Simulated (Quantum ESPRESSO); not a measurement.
# 1T-HfTe2, 1 layer, stepped through biaxial strain, part 4 of 6

Aim: how the results for 1T-HfTe2, 1 layer change with biaxial strain.

Quantum ESPRESSO 7.5; plane-wave DFT, PBE, GBRV ultrasoft pseudopotentials.

So far. Step 4 (SCF with pw.x, -4 %): By band count these two levels touch or overlap: there is no gap, and they are no band edges. Step 6 (Bands along a path, -4 %): By band count these two levels touch or overlap: there is no gap, and they are no band edges.

## Step 7: Relaxation with pw.x, -3 %

The input, m1.relax.in:

```
&control
  prefix = 'm1.relax'
  outdir = './out'
  pseudo_dir = './pseudo'
  nstep = 40
  forc_conv_thr = 0.0003
  calculation = 'relax'
  tstress = .true.
/
&system
  ibrav = 0
  nat = 3
  ntyp = 2
  ecutwfc = 50
  ecutrho = 250
  occupations = 'smearing'
  smearing = 'fd'
  degauss = 0.002
/
&electrons
  conv_thr = 1e-09
  mixing_beta = 0.4
  electron_maxstep = 120
  mixing_mode = 'plain'
/
&ions
/
ATOMIC_SPECIES
  Te  127.6000  te_pbe_v1.uspp.F.UPF
  Hf  178.4900  hf_pbe_v1.uspp.F.UPF
CELL_PARAMETERS angstrom
  3.86717652725000 0.00000000000000 0.00000000000000
  -1.93358826314000 3.34907311318000 0.00000000000000
  0.00000000000000 0.00000000000000 18.79314733000000
ATOMIC_POSITIONS crystal
  Te  0.666666666700 0.333333333300 0.406005557800
  Hf  0.000000000000 0.000000000000 0.500000000000
  Te  0.333333333300 0.666666666700 0.593994442200
K_POINTS automatic
  12 12 1 0 0 0
```

Launch:

```
$ OMP_NUM_THREADS=1 mpirun -n 4 pw.x -nk 4 -in m1.relax.in > m1.relax.out
```

Output:

```text
[banner, memory and clock lines left out]
Program PWSCF v.7.5 starts
[...]
Message from routine setup:
[...]
number of electrons       =        24.00
     number of Kohn-Sham states=           16
     kinetic-energy cutoff     =      50.0000  Ry
     charge density cutoff     =     250.0000  Ry
[...]
number of k points=    19  Fermi-Dirac smearing, width (Ry)=  0.0020
[...]
Dense  grid:   109727 G-vectors     FFT dimensions: (  40,  40, 180)
[...]
negative rho (up, down):  1.180E-01 0.000E+00
     Starting wfcs are   21 randomized atomic wfcs
[...]
negative rho (up, down):  1.143E-01 0.000E+00
[...]
estimated scf accuracy    <       1.10147126 Ry
[...]
negative rho (up, down):  1.133E-01 0.000E+00
[...]
estimated scf accuracy    <       0.14469806 Ry
[...]
negative rho (up, down):  1.140E-01 0.000E+00
[...]
estimated scf accuracy    <       0.02513857 Ry
[...]
negative rho (up, down):  1.146E-01 0.000E+00
[...]
estimated scf accuracy    <       0.01362383 Ry
[...]
negative rho (up, down):  1.148E-01 0.000E+00
[...]
estimated scf accuracy    <       0.00622885 Ry
[...]
negative rho (up, down):  1.151E-01 0.000E+00
[...]
estimated scf accuracy    <       0.00201556 Ry
[...]
negative rho (up, down):  1.150E-01 0.000E+00
[...]
estimated scf accuracy    <       0.00004979 Ry
[...]
negative rho (up, down):  1.150E-01 0.000E+00
[...]
estimated scf accuracy    <       0.00002455 Ry
[...]
negative rho (up, down):  1.150E-01 0.000E+00
[...]
estimated scf accuracy    <       0.00000073 Ry
[...]
negative rho (up, down):  1.151E-01 0.000E+00
[...]
estimated scf accuracy    <       0.00000068 Ry
[...]
negative rho (up, down):  1.151E-01 0.000E+00
[...]
estimated scf accuracy    <       0.00000005 Ry
[...]
negative rho (up, down):  1.151E-01 0.000E+00
[...]
estimated scf accuracy    <          1.9E-09 Ry
[...]
negative rho (up, down):  1.151E-01 0.000E+00
[...]
estimated scf accuracy    <          2.2E-09 Ry
[...]
negative rho (up, down):  1.151E-01 0.000E+00
[...]
the Fermi energy is     0.0288 ev
!    total energy              =    -212.14104067 Ry
     estimated scf accuracy    <          3.2E-10 Ry
     smearing contrib. (-TS)   =      -0.00015420 Ry
     internal energy E=F+TS    =    -212.14088647 Ry
[...]
one-electron contribution =    -542.50397473 Ry
     hartree contribution      =     271.77106706 Ry
     xc contribution           =    -104.69211216 Ry
     ewald contribution        =     163.28413337 Ry
     convergence has been achieved in  14 iterations
     negative rho (up, down):  1.151E-01 0.000E+00
[...]
Total force =     0.031173     Total SCF correction =     0.000039
[...]
negative rho (up, down):  1.151E-01 0.000E+00
[...]
negative rho (up, down):  1.151E-01 0.000E+00
[...]
negative rho (up, down):  1.151E-01 0.000E+00
[...]
estimated scf accuracy    <       0.00005541 Ry
[...]
negative rho (up, down):  1.151E-01 0.000E+00
[...]
estimated scf accuracy    <       0.00005652 Ry
[...]
negative rho (up, down):  1.151E-01 0.000E+00
[...]
estimated scf accuracy    <       0.00000131 Ry
[...]
negative rho (up, down):  1.151E-01 0.000E+00
[...]
estimated scf accuracy    <       0.00000156 Ry
[...]
negative rho (up, down):  1.151E-01 0.000E+00
[...]
estimated scf accuracy    <       0.00000002 Ry
[...]
negative rho (up, down):  1.151E-01 0.000E+00
[...]
estimated scf accuracy    <       0.00000002 Ry
[...]
negative rho (up, down):  1.151E-01 0.000E+00
[...]
estimated scf accuracy    <          2.3E-09 Ry
[...]
negative rho (up, down):  1.151E-01 0.000E+00
[...]
estimated scf accuracy    <          1.1E-09 Ry
[...]
negative rho (up, down):  1.151E-01 0.000E+00
[...]
the Fermi energy is     0.0291 ev
!    total energy              =    -212.14190871 Ry
     estimated scf accuracy    <          9.3E-11 Ry
     smearing contrib. (-TS)   =      -0.00013596 Ry
     internal energy E=F+TS    =    -212.14177275 Ry
[...]
one-electron contribution =    -540.75950889 Ry
     hartree contribution      =     270.89843574 Ry
     xc contribution           =    -104.67880971 Ry
     ewald contribution        =     162.39811012 Ry
     convergence has been achieved in   9 iterations
     negative rho (up, down):  1.151E-01 0.000E+00
[...]
Total force =     0.024535     Total SCF correction =     0.000020
[...]
negative rho (up, down):  1.151E-01 0.000E+00
[...]
negative rho (up, down):  1.151E-01 0.000E+00
[...]
negative rho (up, down):  1.151E-01 0.000E+00
[...]
estimated scf accuracy    <       0.00006926 Ry
[...]
negative rho (up, down):  1.151E-01 0.000E+00
[...]
estimated scf accuracy    <       0.00007173 Ry
[...]
negative rho (up, down):  1.151E-01 0.000E+00
[...]
estimated scf accuracy    <       0.00000157 Ry
[...]
negative rho (up, down):  1.151E-01 0.000E+00
[...]
estimated scf accuracy    <       0.00000183 Ry
[...]
negative rho (up, down):  1.151E-01 0.000E+00
[...]
estimated scf accuracy    <       0.00000002 Ry
[...]
negative rho (up, down):  1.151E-01 0.000E+00
[...]
estimated scf accuracy    <       0.00000002 Ry
[...]
negative rho (up, down):  1.151E-01 0.000E+00
[...]
estimated scf accuracy    <          2.8E-09 Ry
[...]
negative rho (up, down):  1.151E-01 0.000E+00
[...]
estimated scf accuracy    <          1.5E-09 Ry
[...]
negative rho (up, down):  1.151E-01 0.000E+00
[...]
estimated scf accuracy    <          1.3E-10 Ry
[...]
negative rho (up, down):  1.151E-01 0.000E+00
[...]
the Fermi energy is     0.0284 ev
!    total energy              =    -212.14262558 Ry
     estimated scf accuracy    <          1.9E-11 Ry
     smearing contrib. (-TS)   =      -0.00012254 Ry
     internal energy E=F+TS    =    -212.14250304 Ry
[...]
one-electron contribution =    -538.84110765 Ry
     hartree contribution      =     269.93890129 Ry
     xc contribution           =    -104.66435116 Ry
     ewald contribution        =     161.42405446 Ry
     convergence has been achieved in  10 iterations
     negative rho (up, down):  1.151E-01 0.000E+00
[...]
Total force =     0.017292     Total SCF correction =     0.000009
[...]
negative rho (up, down):  1.151E-01 0.000E+00
[...]
negative rho (up, down):  1.151E-01 0.000E+00
[...]
negative rho (up, down):  1.151E-01 0.000E+00
[...]
estimated scf accuracy    <       0.00017475 Ry
[...]
negative rho (up, down):  1.151E-01 0.000E+00
[...]
estimated scf accuracy    <       0.00021297 Ry
[...]
negative rho (up, down):  1.151E-01 0.000E+00
[...]
estimated scf accuracy    <       0.00000389 Ry
[...]
negative rho (up, down):  1.151E-01 0.000E+00
[...]
estimated scf accuracy    <       0.00000556 Ry
[...]
negative rho (up, down):  1.151E-01 0.000E+00
[...]
estimated scf accuracy    <       0.00000015 Ry
[...]
negative rho (up, down):  1.151E-01 0.000E+00
[...]
estimated scf accuracy    <       0.00000010 Ry
[...]
negative rho (up, down):  1.151E-01 0.000E+00
[...]
estimated scf accuracy    <       0.00000001 Ry
[...]
negative rho (up, down):  1.151E-01 0.000E+00
[...]
estimated scf accuracy    <          4.6E-09 Ry
[...]
negative rho (up, down):  1.151E-01 0.000E+00
[...]
estimated scf accuracy    <          4.7E-10 Ry
[...]
negative rho (up, down):  1.151E-01 0.000E+00
[...]
the Fermi energy is     0.0264 ev
!    total energy              =    -212.14323923 Ry
     estimated scf accuracy    <          1.1E-12 Ry
     smearing contrib. (-TS)   =      -0.00011126 Ry
     internal energy E=F+TS    =    -212.14312797 Ry
[...]
one-electron contribution =    -535.96411684 Ry
     hartree contribution      =     268.49974864 Ry
     xc contribution           =    -104.64293942 Ry
     ewald contribution        =     159.96417964 Ry
     convergence has been achieved in  10 iterations
     negative rho (up, down):  1.151E-01 0.000E+00
[...]
Total force =     0.006606     Total SCF correction =     0.000000
[...]
negative rho (up, down):  1.151E-01 0.000E+00
[...]
negative rho (up, down):  1.151E-01 0.000E+00
[...]
negative rho (up, down):  1.151E-01 0.000E+00
[...]
estimated scf accuracy    <       0.00006421 Ry
[...]
negative rho (up, down):  1.151E-01 0.000E+00
[...]
estimated scf accuracy    <       0.00007485 Ry
[...]
negative rho (up, down):  1.151E-01 0.000E+00
[...]
estimated scf accuracy    <       0.00000138 Ry
[...]
negative rho (up, down):  1.151E-01 0.000E+00
[...]
estimated scf accuracy    <       0.00000185 Ry
[...]
negative rho (up, down):  1.151E-01 0.000E+00
[...]
estimated scf accuracy    <       0.00000003 Ry
[...]
negative rho (up, down):  1.151E-01 0.000E+00
[...]
estimated scf accuracy    <       0.00000002 Ry
[...]
negative rho (up, down):  1.151E-01 0.000E+00
[...]
estimated scf accuracy    <          3.7E-09 Ry
[...]
negative rho (up, down):  1.151E-01 0.000E+00
[...]
estimated scf accuracy    <          1.5E-09 Ry
[...]
negative rho (up, down):  1.151E-01 0.000E+00
[...]
estimated scf accuracy    <          1.4E-10 Ry
[...]
negative rho (up, down):  1.151E-01 0.000E+00
[...]
the Fermi energy is     0.0250 ev
!    total energy              =    -212.14334589 Ry
     estimated scf accuracy    <          2.2E-11 Ry
     smearing contrib. (-TS)   =      -0.00010728 Ry
     internal energy E=F+TS    =    -212.14323862 Ry
[...]
one-electron contribution =    -534.18648458 Ry
     hartree contribution      =     267.61059377 Ry
     xc contribution           =    -104.62986038 Ry
     ewald contribution        =     159.06251257 Ry
     convergence has been achieved in  10 iterations
     negative rho (up, down):  1.151E-01 0.000E+00
[...]
Total force =     0.000118     Total SCF correction =     0.000009
[...]
negative rho (up, down):  1.151E-01 0.000E+00
[...]
negative rho (up, down):  1.151E-01 0.000E+00
[...]
negative rho (up, down):  1.151E-01 0.000E+00
[...]
estimated scf accuracy    <       0.00000003 Ry
[...]
negative rho (up, down):  1.151E-01 0.000E+00
[...]
estimated scf accuracy    <       0.00000004 Ry
[...]
negative rho (up, down):  1.151E-01 0.000E+00
[...]
estimated scf accuracy    <          5.4E-10 Ry
[...]
negative rho (up, down):  1.151E-01 0.000E+00
[...]
estimated scf accuracy    <          8.5E-10 Ry
[...]
negative rho (up, down):  1.151E-01 0.000E+00
[...]
estimated scf accuracy    <          2.2E-11 Ry
[...]
negative rho (up, down):  1.151E-01 0.000E+00
[...]
estimated scf accuracy    <          1.3E-11 Ry
[...]
negative rho (up, down):  1.151E-01 0.000E+00
[...]
the Fermi energy is     0.0250 ev
!    total energy              =    -212.14334593 Ry
     estimated scf accuracy    <          2.3E-12 Ry
     smearing contrib. (-TS)   =      -0.00010722 Ry
     internal energy E=F+TS    =    -212.14323871 Ry
[...]
one-electron contribution =    -534.15402470 Ry
     hartree contribution      =     267.59433411 Ry
     xc contribution           =    -104.62962230 Ry
     ewald contribution        =     159.04607418 Ry
     convergence has been achieved in   7 iterations
     negative rho (up, down):  1.151E-01 0.000E+00
[...]
Total force =     0.000001     Total SCF correction =     0.000003
[...]
negative rho (up, down):  1.151E-01 0.000E+00
[...]
```

Run time: 2.4 min. Hardware: 4 MPI ranks of Arm Neoverse V1, shared host; peak memory 1.1 GiB.

Relaxation path:

| step | energy less that of the first step (eV) | largest force (eV/Å) |
| --- | --- | --- |
| 1 | 0.0000 | 0.5667 |
| 2 | -0.0118 | 0.4461 |
| 3 | -0.0216 | 0.3144 |
| 4 | -0.0299 | 0.1201 |
| 5 | -0.0314 | 0.0022 |
| 6 | -0.0314 | 0.0000 |

The atoms that moved most (Å):

| atom | dx | dy | dz | length |
| --- | --- | --- | --- | --- |
| Te1 | 0.000 | 0.000 | -0.056 | 0.056 |
| Te3 | 0.000 | 0.000 | 0.056 | 0.056 |

Final coordinates:

```
CELL_PARAMETERS angstrom
3.86718 0.00000 0.00000
-1.93359 3.34907 0.00000
0.00000 0.00000 18.79315
ATOMIC_POSITIONS crystal
Te 0.66667 0.33333 0.40303
Hf 0.00000 0.00000 0.50000
Te 0.33333 0.66667 0.59697
```

The relaxation lowers the energy by 10 meV an atom.

Numbers from this step:

```
free energy             : -2886.3573 eV
energy at zero smearing : -2886.3565 eV
Fermi energy            : 0.025 eV
```

## Step 8: SCF with pw.x, -3 %

The input, m1.scf.in:

```
&control
  prefix = 'm1.scf'
  outdir = './out'
  pseudo_dir = './pseudo'
  calculation = 'scf'
  tprnfor = .true.
/
&system
  ibrav = 0
  nat = 3
  ntyp = 2
  ecutwfc = 40
  ecutrho = 200
  occupations = 'smearing'
  smearing = 'fd'
  degauss = 0.002
  nbnd = 16
/
&electrons
  conv_thr = 1e-09
  mixing_beta = 0.4
  electron_maxstep = 120
  mixing_mode = 'plain'
/
ATOMIC_SPECIES
  Te  127.6000  te_pbe_v1.uspp.F.UPF
  Hf  178.4900  hf_pbe_v1.uspp.F.UPF
CELL_PARAMETERS angstrom
  3.86717652725000 0.00000000000000 0.00000000000000
  -1.93358826314000 3.34907311318000 0.00000000000000
  0.00000000000000 0.00000000000000 18.79314733000000
ATOMIC_POSITIONS crystal
  Te  0.666666666700 0.333333333300 0.403033432600
  Hf  0.000000000000 0.000000000000 0.500000000000
  Te  0.333333333300 0.666666666700 0.596966567400
K_POINTS automatic
  12 12 1 0 0 0
```

Launch:

```
$ OMP_NUM_THREADS=1 mpirun -n 4 pw.x -nk 4 -in m1.scf.in > m1.scf.out
```

Output:

```text
[banner, memory and clock lines left out]
Program PWSCF v.7.5 starts
[...]
Message from routine setup:
[...]
number of electrons       =        24.00
     number of Kohn-Sham states=           16
     kinetic-energy cutoff     =      40.0000  Ry
     charge density cutoff     =     200.0000  Ry
[...]
number of k points=    19  Fermi-Dirac smearing, width (Ry)=  0.0020
[...]
Dense  grid:    78567 G-vectors     FFT dimensions: (  36,  36, 160)
[...]
negative rho (up, down):  1.170E-01 0.000E+00
     Starting wfcs are   21 randomized atomic wfcs
[...]
negative rho (up, down):  1.127E-01 0.000E+00
[...]
estimated scf accuracy    <       1.14005335 Ry
[...]
negative rho (up, down):  1.116E-01 0.000E+00
[...]
estimated scf accuracy    <       0.14708022 Ry
[...]
negative rho (up, down):  1.118E-01 0.000E+00
[...]
estimated scf accuracy    <       0.05680929 Ry
[...]
negative rho (up, down):  1.127E-01 0.000E+00
[...]
estimated scf accuracy    <       0.00770715 Ry
[...]
negative rho (up, down):  1.127E-01 0.000E+00
[...]
estimated scf accuracy    <       0.00718477 Ry
[...]
negative rho (up, down):  1.130E-01 0.000E+00
[...]
estimated scf accuracy    <       0.00071785 Ry
[...]
negative rho (up, down):  1.130E-01 0.000E+00
[...]
estimated scf accuracy    <       0.00013691 Ry
[...]
negative rho (up, down):  1.130E-01 0.000E+00
[...]
estimated scf accuracy    <       0.00000253 Ry
[...]
negative rho (up, down):  1.130E-01 0.000E+00
[...]
estimated scf accuracy    <       0.00000059 Ry
[...]
negative rho (up, down):  1.130E-01 0.000E+00
[...]
estimated scf accuracy    <       0.00000016 Ry
[...]
negative rho (up, down):  1.130E-01 0.000E+00
[...]
estimated scf accuracy    <       0.00000001 Ry
[...]
negative rho (up, down):  1.130E-01 0.000E+00
[...]
estimated scf accuracy    <          2.0E-09 Ry
[...]
negative rho (up, down):  1.130E-01 0.000E+00
[...]
the Fermi energy is     0.0205 ev
!    total energy              =    -212.14271637 Ry
     estimated scf accuracy    <          2.5E-10 Ry
     smearing contrib. (-TS)   =      -0.00010737 Ry
     internal energy E=F+TS    =    -212.14260899 Ry
[...]
one-electron contribution =    -534.13839963 Ry
     hartree contribution      =     267.58229624 Ry
     xc contribution           =    -104.63257974 Ry
     ewald contribution        =     159.04607413 Ry
     convergence has been achieved in  13 iterations
     negative rho (up, down):  1.130E-01 0.000E+00
[...]
Total force =     0.000066     Total SCF correction =     0.000016
[...]
```

The job ended after 19 s (4 MPI ranks; peak memory 0.63 GiB; 78 s of CPU time).

This step gave:

| Property | Result |
| --- | --- |
| free energy | -2886.3487 eV |
| energy at zero smearing | -2886.3480 eV |
| Fermi energy | 0.0205 eV |
| valence top, on the run's zero | 0.6154 eV |
| conduction bottom, on the run's zero | -0.06912 eV |

By band count these two levels touch or overlap: there is no gap, and they are no band edges.

(Part 4 of 6 ends here.)

[Logs are printed without paths, hosts, clocks, repeated set-up lines and the standing remarks that a program may print on its own settings, such as how far it seeks lower states.]

[Hosts, paths, dates, database ids (printed as entryN), source tags and the programs' standing remarks are cut or masked in the printed files.]

[Maps of the electrostatic potential energy from the unnamed code leave out the sawtooth potential of an applied field or a dipole correction, so their vacuum need not be flat; planar profiles and work functions include it.]
